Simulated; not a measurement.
# Simulated STM of Cu(100)-(3x1)-Si surface alloy, part 3 of 3

What would an STM show on Cu(100)-(3x1)-Si surface alloy at several biases?

Plane-wave DFT, PBE-D3(BJ), built-in PAW (the session's first sound run).

So far, work function, upper face (eV): step 2 (relaxation) 4.64; step 3 (band densities for the images) 4.63.

### 4. A changed input

Level of this step: plane-wave DFT, PBE-D3(BJ), built-in PAW; Tersoff-Hamann images.

A run with a changed input: it repeats the earlier run that gave the images with kpoints.mp_grid.grid from [8, 24, 1] to [2, 6, 1]; its output block differs too.

input.yaml reads:

```yaml
crystal:
  lattice:
    - [7.6579664403, 0.0, 0.0]
    - [0.0, 2.5526554801, 0.0]
    - [0.0, 0.0, 22.715]
  atoms:
    - { symbol: Cu, position: [0.1666666667, 0.5, 0.3742020691] }
    - { symbol: Cu, position: [0.5000000017, 0.5, 0.3742020691] }
    - { symbol: Cu, position: [0.8333333317, 0.5, 0.3742020691] }
    - { symbol: Cu, position: [1.7e-09, 0.0, 0.4536649791] }
    - { symbol: Cu, position: [0.3333333317, 0.0, 0.4536649791] }
    - { symbol: Cu, position: [0.6666666667, 0.0, 0.4536649791] }
    - { symbol: Cu, position: [0.1666666667, 0.5, 0.5331021369] }
    - { symbol: Cu, position: [0.5008570273, 0.5, 0.5321465766] }
    - { symbol: Cu, position: [0.832476306, 0.5, 0.5321465766] }
    - { symbol: Cu, position: [-0.0023171491, 0.0, 0.610081586] }
    - { symbol: Cu, position: [0.3356504824, 0.0, 0.610081586] }
    - { symbol: Si, position: [0.6666666667, 0.0, 0.6100331714] }
kpoints:
  mp_grid: { grid: [2, 6, 1] }
hamiltonian:
  xc: pbe
  dispersion: d3bj
scf:
  occupations: { method: fermi_dirac, width: 0.05 }
  convergence: { dr2_threshold: 1.0e-09 }
  n_extra_bands: 25
efield:
  axis: 3
  dipole_correction: true
  ramp_position: 0.97
  ramp_width: 0.06
output:
  band_densities: [{ e_range: [-0.7, 0] }, { e_range: [0, 0.7] }]
  write_potential: true
  write_density: true
  volumetric_format: npy
```

Run with:

```console
> dft run input.yaml --threads 4 --pin off --max-ram 6144MiB --backend cpu --events-out ev --progress --plain --runs-dir out
```

Numbers of over 12 decimals in the logs are rounded to 6 here.

The program printed:

```text
[...]
Crystal: 12 atoms, lattice volume = 444.036 Å³
Basis set: ecut = 420 eV, 8699 PW (Γ)
Bands: 132, of which v1, the nominal top of the filled ones, is band 107 counted from 1 (106 counted from 0)
Symmetry: 4 space group operations
[...]
k-points: 8 of 12
[...]
SCF iter   1: F=—  HF=-73513.876772 eV  |F-HF|=—  |Δ(HF+E_count)|=         —  Δρ=2.60e-3  dr2=2.87e-1  ethr=1.77e-3  p=-0.005 e·Å  D=-2.11e-3 V/Å  ΔV_dip=0.05 eV  dr2_dipole=9.52e-2  V_vac-E_F(+/−)=4.45/4.40 eV  ⟨swp⟩=8.2  Hψ=4829  notcnv=0  defer=71
[...]
SCF iter  16: F=-73513.873648 eV  HF=-73513.873648 eV  |F-HF|=8.15e-10  |Δ(HF+E_count)|=   2.40e-9  Δρ=3.32e-7  dr2=4.81e-10  ethr=1.00e-12  p=0.001 e·Å  D=5.71e-4 V/Å  ΔV_dip=-0.01 eV  dr2_dipole=3.49e-11  V_vac-E_F(+/−)=4.53/4.55 eV  ⟨swp⟩=15.6  Hψ=4802  notcnv=0
SCF 1 converged in 16 iterations: F = -73513.873648 eV  dr2 = 4.81e-10
[...]
SCF converged after 16 iterations
Free energy (F): -73513.873648 eV
[...]
Internal energy: -73513.810915 eV  (E = F + TS)
E sigma→0 (E₀):  -73513.842281 eV
Entropy (-TS):   -0.062732 eV (-5.228 meV/atom)
Fermi energy:    2.251765 eV
Dipole field:    D = 0.000566 V/Å  (p = 0.001389 e·Å, saw-weighted, corrected)
Work function:   Φ+ = 4.5330 eV   Φ− = 4.5459 eV
[...]
--- Band table (eV; the first three rows and the last of 8) ---
  k-point 0: bands = [... 103 lower, 0.6794, 0.7154, 0.7288, 0.7638, 1.4014, 1.5936, 2.7055, 3.8320, ... 21 higher]
  k-point 1: bands = [... 103 lower, 0.7250, 0.8564, 0.9088, 1.4089, 2.2092, 2.4480, 3.6924, 4.6930, ... 21 higher]
  k-point 2: bands = [... 103 lower, 1.0137, 1.8574, 1.9908, 2.4569, 3.0371, 3.9397, 4.1723, 5.6806, ... 21 higher]
  k-point 7: bands = [... 103 lower, 2.4493, 2.6170, 2.6650, 3.0531, 3.2601, 3.5625, 4.2344, 5.2552, ... 21 higher]
--- Band densities, each state counted as filled ---
  window                                       electrons  max residual (eV)  cut levels
  e_range: [-0.7, 0]                            3.833333             4.3e-6           0
  e_range: [0, 0.7]                             2.833333             2.7e-5           0
```

Run time: 38 s. Hardware: 4 threads of Arm Neoverse N1, shared host; peak memory 1.6 GiB.

```
                                      quantity  this run  earlier run  difference
                work function, upper face (eV)     4.533        4.630      -0.097
                 dipole along the normal (e·Å)  0.001389    -0.009937       0.011
                decay constant at -0.7 V (Å⁻¹)     1.204        1.174       0.030
corrugation at -0.7 V, setpoint from 2.5 Å (Å)    0.3103       0.3688      -0.058
                decay constant at +0.7 V (Å⁻¹)     1.102        1.120      -0.018
corrugation at +0.7 V, setpoint from 2.5 Å (Å)    0.6226       0.3317        0.29
```

What moves beyond 0.01 in its unit (for the dipole 0.5 % and 5e-5 e·Å, for corrugations under 0.1 Å a tenth of their size): dipole along the normal (+0.0113 e·Å), corrugation at +0.7 V, setpoint from 2.5 Å (+0.291 Å), work function, upper face (-0.0972 eV), corrugation at -0.7 V, setpoint from 2.5 Å (-0.0585 Å) and decay constant at -0.7 V (+0.0298 Å⁻¹), among others.

The change shows in the results, which are not taken further.

### 5. A changed input: efield.ramp_width = 0.04

Another changed input: it repeats the earlier run that gave the images with efield.ramp_width from 0.06 to 0.04; its output block differs too.

Edit input.yaml of step 4 so:

```diff
@@ -19,3 +19,3 @@
 kpoints:
-  mp_grid: { grid: [2, 6, 1] }
+  mp_grid: { grid: [8, 24, 1] }
 hamiltonian:
@@ -31,3 +31,3 @@
   ramp_position: 0.97
-  ramp_width: 0.06
+  ramp_width: 0.04
 output:
```

The program printed:

```text
[...]
Crystal: 12 atoms, lattice volume = 444.036 Å³
Basis set: ecut = 420 eV, 8699 PW (Γ)
Bands: 132, of which v1, the nominal top of the filled ones, is band 107 counted from 1 (106 counted from 0)
Symmetry: 4 space group operations
[...]
k-points: 65 of 192
[...]
SCF iter   1: F=—  HF=-73514.161043 eV  |F-HF|=—  |Δ(HF+E_count)|=         —  Δρ=2.00e-3  dr2=7.95e-2  ethr=1.77e-3  p=-0.005 e·Å  D=-1.99e-3 V/Å  ΔV_dip=0.05 eV  dr2_dipole=1.38e-2  V_vac-E_F(+/−)=4.50/4.45 eV  ⟨swp⟩=8.2  Hψ=38553  notcnv=0  defer=626
[...]
SCF iter  14: F=-73514.175776 eV  HF=-73514.175776 eV  |F-HF|=4.66e-10  |Δ(HF+E_count)|=  2.62e-10  Δρ=2.13e-7  dr2=1.62e-10  ethr=1.00e-12  p=-0.010 e·Å  D=-4.04e-3 V/Å  ΔV_dip=0.09 eV  dr2_dipole=9.59e-12  V_vac-E_F(+/−)=4.63/4.54 eV  ⟨swp⟩=3.0  Hψ=18198  notcnv=0
SCF 1 converged in 14 iterations: F = -73514.175776 eV  dr2 = 1.62e-10
[...]
SCF converged after 14 iterations
Free energy (F): -73514.175776 eV
[...]
Internal energy: -73514.144909 eV  (E = F + TS)
E sigma→0 (E₀):  -73514.160343 eV
Entropy (-TS):   -0.030867 eV (-2.572 meV/atom)
Fermi energy:    2.208246 eV
Dipole field:    D = -0.004038 V/Å  (p = -0.009908 e·Å, saw-weighted, corrected)
Work function:   Φ+ = 4.6301 eV   Φ− = 4.5383 eV
[...]
--- Band table (eV; the first three rows and the last of 65) ---
  k-point 0: bands = [... 103 lower, 0.6832, 0.7145, 0.7232, 0.7800, 1.3952, 1.5885, 2.6983, 3.8273, ... 21 higher]
  k-point 1: bands = [... 103 lower, 0.7003, 0.7121, 0.7476, 0.7735, 1.4648, 1.6614, 2.7788, 3.8864, ... 21 higher]
  k-point 2: bands = [... 103 lower, 0.7008, 0.7158, 0.7597, 0.9286, 1.6456, 1.8534, 2.9977, 4.0587, ... 21 higher]
  k-point 64: bands = [... 103 lower, 2.4628, 2.6385, 2.6733, 3.0545, 3.2540, 3.5587, 4.2376, 5.2747, ... 21 higher]
--- Band densities, each state counted as filled ---
  window                                       electrons  max residual (eV)  cut levels
  e_range: [-0.7, 0]                            3.145833             2.8e-6           0
  e_range: [0, 0.7]                             2.677083             4.2e-4           0
```

It took 6.1 min on 4 threads; peak memory 4.1 GiB; 24 min of CPU time.

This step gave:

```yaml
dipole_along_the_normal: -0.009908 e·Å
step_between_the_vacuum_levels: 0.09174 eV
```

Tip height over the top atom over a1 and a2. Constant current at the density 6.741e-04 e/Å^3, sample bias -0.7 V.

Values in Å, 12 rows by 16 columns, each cell a mean:
```
2.51 2.53 2.54 2.54 2.53 2.51 2.46 2.45 2.51 2.61 2.67 2.67 2.61 2.50 2.45 2.47
2.50 2.53 2.53 2.53 2.52 2.50 2.45 2.44 2.49 2.59 2.65 2.65 2.59 2.48 2.44 2.46
2.49 2.51 2.52 2.52 2.51 2.48 2.43 2.40 2.45 2.55 2.61 2.61 2.55 2.45 2.40 2.43
2.47 2.50 2.51 2.51 2.50 2.47 2.41 2.37 2.42 2.51 2.57 2.57 2.51 2.41 2.38 2.41
2.45 2.48 2.50 2.50 2.48 2.45 2.39 2.34 2.38 2.47 2.53 2.53 2.46 2.37 2.34 2.39
2.45 2.48 2.49 2.49 2.48 2.44 2.38 2.33 2.36 2.45 2.51 2.51 2.44 2.35 2.33 2.38
2.45 2.48 2.49 2.49 2.48 2.45 2.38 2.34 2.37 2.46 2.52 2.52 2.46 2.36 2.34 2.39
2.46 2.49 2.50 2.50 2.49 2.46 2.40 2.36 2.40 2.49 2.55 2.55 2.49 2.39 2.36 2.40
2.48 2.51 2.52 2.52 2.51 2.48 2.43 2.40 2.45 2.54 2.60 2.60 2.54 2.44 2.40 2.43
2.50 2.52 2.53 2.53 2.52 2.49 2.44 2.42 2.48 2.58 2.64 2.63 2.57 2.47 2.42 2.45
2.51 2.53 2.54 2.54 2.53 2.51 2.46 2.45 2.51 2.61 2.67 2.66 2.60 2.50 2.45 2.46
2.51 2.54 2.54 2.54 2.53 2.51 2.47 2.46 2.52 2.62 2.68 2.67 2.61 2.51 2.46 2.47
```
Columns: a1 from 0 to 0.963; rows upwards: a2 from 0 to 0.944.

Tip height over the top atom over a1 and a2. Constant current at the density 7.901e-04 e/Å^3, sample bias +0.7 V.

Values in Å, 12 rows by 16 columns, each cell a mean:
```
2.56 2.58 2.59 2.59 2.58 2.55 2.50 2.47 2.49 2.56 2.61 2.61 2.56 2.48 2.47 2.51
2.55 2.58 2.58 2.58 2.57 2.55 2.49 2.45 2.47 2.53 2.58 2.58 2.53 2.46 2.45 2.50
2.54 2.56 2.57 2.57 2.56 2.53 2.47 2.42 2.42 2.48 2.53 2.53 2.48 2.42 2.42 2.48
2.53 2.56 2.56 2.56 2.55 2.52 2.46 2.39 2.38 2.43 2.48 2.47 2.43 2.37 2.39 2.46
2.52 2.55 2.56 2.56 2.55 2.51 2.44 2.36 2.33 2.37 2.41 2.41 2.36 2.32 2.36 2.44
2.51 2.54 2.55 2.55 2.54 2.51 2.43 2.34 2.30 2.34 2.38 2.38 2.34 2.30 2.35 2.44
2.51 2.55 2.56 2.56 2.54 2.51 2.44 2.35 2.32 2.36 2.40 2.40 2.35 2.32 2.36 2.44
2.52 2.55 2.56 2.56 2.55 2.52 2.45 2.37 2.35 2.40 2.45 2.45 2.40 2.35 2.38 2.45
2.54 2.56 2.57 2.57 2.56 2.53 2.47 2.41 2.41 2.47 2.52 2.52 2.47 2.41 2.41 2.47
2.55 2.57 2.58 2.58 2.57 2.54 2.49 2.44 2.45 2.52 2.57 2.56 2.51 2.45 2.44 2.49
2.56 2.58 2.59 2.59 2.58 2.55 2.50 2.46 2.48 2.55 2.60 2.60 2.55 2.48 2.47 2.50
2.56 2.58 2.59 2.59 2.58 2.56 2.51 2.47 2.50 2.57 2.62 2.61 2.56 2.49 2.47 2.51
```
Columns: a1 from 0 to 0.963; rows upwards: a2 from 0 to 0.944.

```
                                      quantity   this run  earlier run  difference
                work function, upper face (eV)      4.630        4.630     -1.1e-4
                work function, lower face (eV)      4.538        4.538      1.2e-4
                 dipole along the normal (e·Å)  -0.009908    -0.009937      2.9e-5
                decay constant at -0.7 V (Å⁻¹)      1.174        1.174     -6.6e-6
corrugation at -0.7 V, setpoint from 2.5 Å (Å)     0.3688       0.3688      3.0e-7
                decay constant at +0.7 V (Å⁻¹)      1.120        1.120     -6.3e-6
corrugation at +0.7 V, setpoint from 2.5 Å (Å)     0.3317       0.3317      1.0e-7
```

Nothing in the table moves by 0.01 in its unit (for the dipole 0.5 % and 5e-5 e·Å).

### 6. Outcome

| Property | Result |
| --- | --- |
| work function | 4.63 eV |
| filled states, sample bias -0.2 V, setpoint the mean density at 2.5 Å | corrugation 0.42 Å, highest over Si |
| filled states, sample bias -0.2 V, setpoint the mean density at 4 Å | corrugation 0.11 Å, highest over Si |
| filled states, sample bias -0.7 V, setpoint the mean density at 2.5 Å | corrugation 0.37 Å, highest over Si |
| filled states, sample bias -0.7 V, setpoint the mean density at 4 Å | corrugation 0.096 Å, highest 1.3 Å off the nearest upper atom (Cu) |
| filled states, sample bias -1.5 V, setpoint the mean density at 2.5 Å | corrugation 0.34 Å, highest over Si |
| filled states, sample bias -1.5 V, setpoint the mean density at 4 Å | corrugation 0.092 Å, highest over Si |
| empty states, sample bias +0.2 V, setpoint the mean density at 2.5 Å | corrugation 0.40 Å, highest over Si |
| empty states, sample bias +0.2 V, setpoint the mean density at 4 Å | corrugation 0.12 Å, highest over Si |
| empty states, sample bias +0.7 V, setpoint the mean density at 2.5 Å | corrugation 0.33 Å, highest over Si |
| empty states, sample bias +0.7 V, setpoint the mean density at 4 Å | corrugation 0.30 Å, highest 1.3 Å off the nearest upper atom (Cu) |
| empty states, sample bias +1.5 V, setpoint the mean density at 2.5 Å | corrugation 0.32 Å, highest 0.7 Å off the nearest upper atom (Cu) |
| empty states, sample bias +1.5 V, setpoint the mean density at 4 Å | corrugation 0.36 Å, highest 1.3 Å off the nearest upper atom (Cu) |

The bright spots lie over Si or, by bias and height, over a site between the upper atoms in the filled states and over Si or, by bias and height, over a site between the upper atoms or, by bias and height, over a point to the side of Cu in the empty states, with corrugations from 0.092 to 0.42 Å. Between 3 and 5 Å the density falls as exp(−2κz) with κ from 1.05 to 1.21 Å⁻¹, so the current drops by a factor of 8.2 to 11 per ångström. The Tersoff-Hamann model takes an s-wave tip and leaves out forces between tip and sample. Images nearer than 3 Å are at the edge of what it can describe. The in-plane cell was held at the value typed in, not relaxed.

[Logs are printed without paths, hosts, clocks, repeated set-up lines and the standing remarks that a program may print on its own settings, such as how far it seeks lower states.]

[Hosts, paths, dates, database ids (printed as entryN), source tags and the programs' standing remarks are cut or masked in the printed files.]
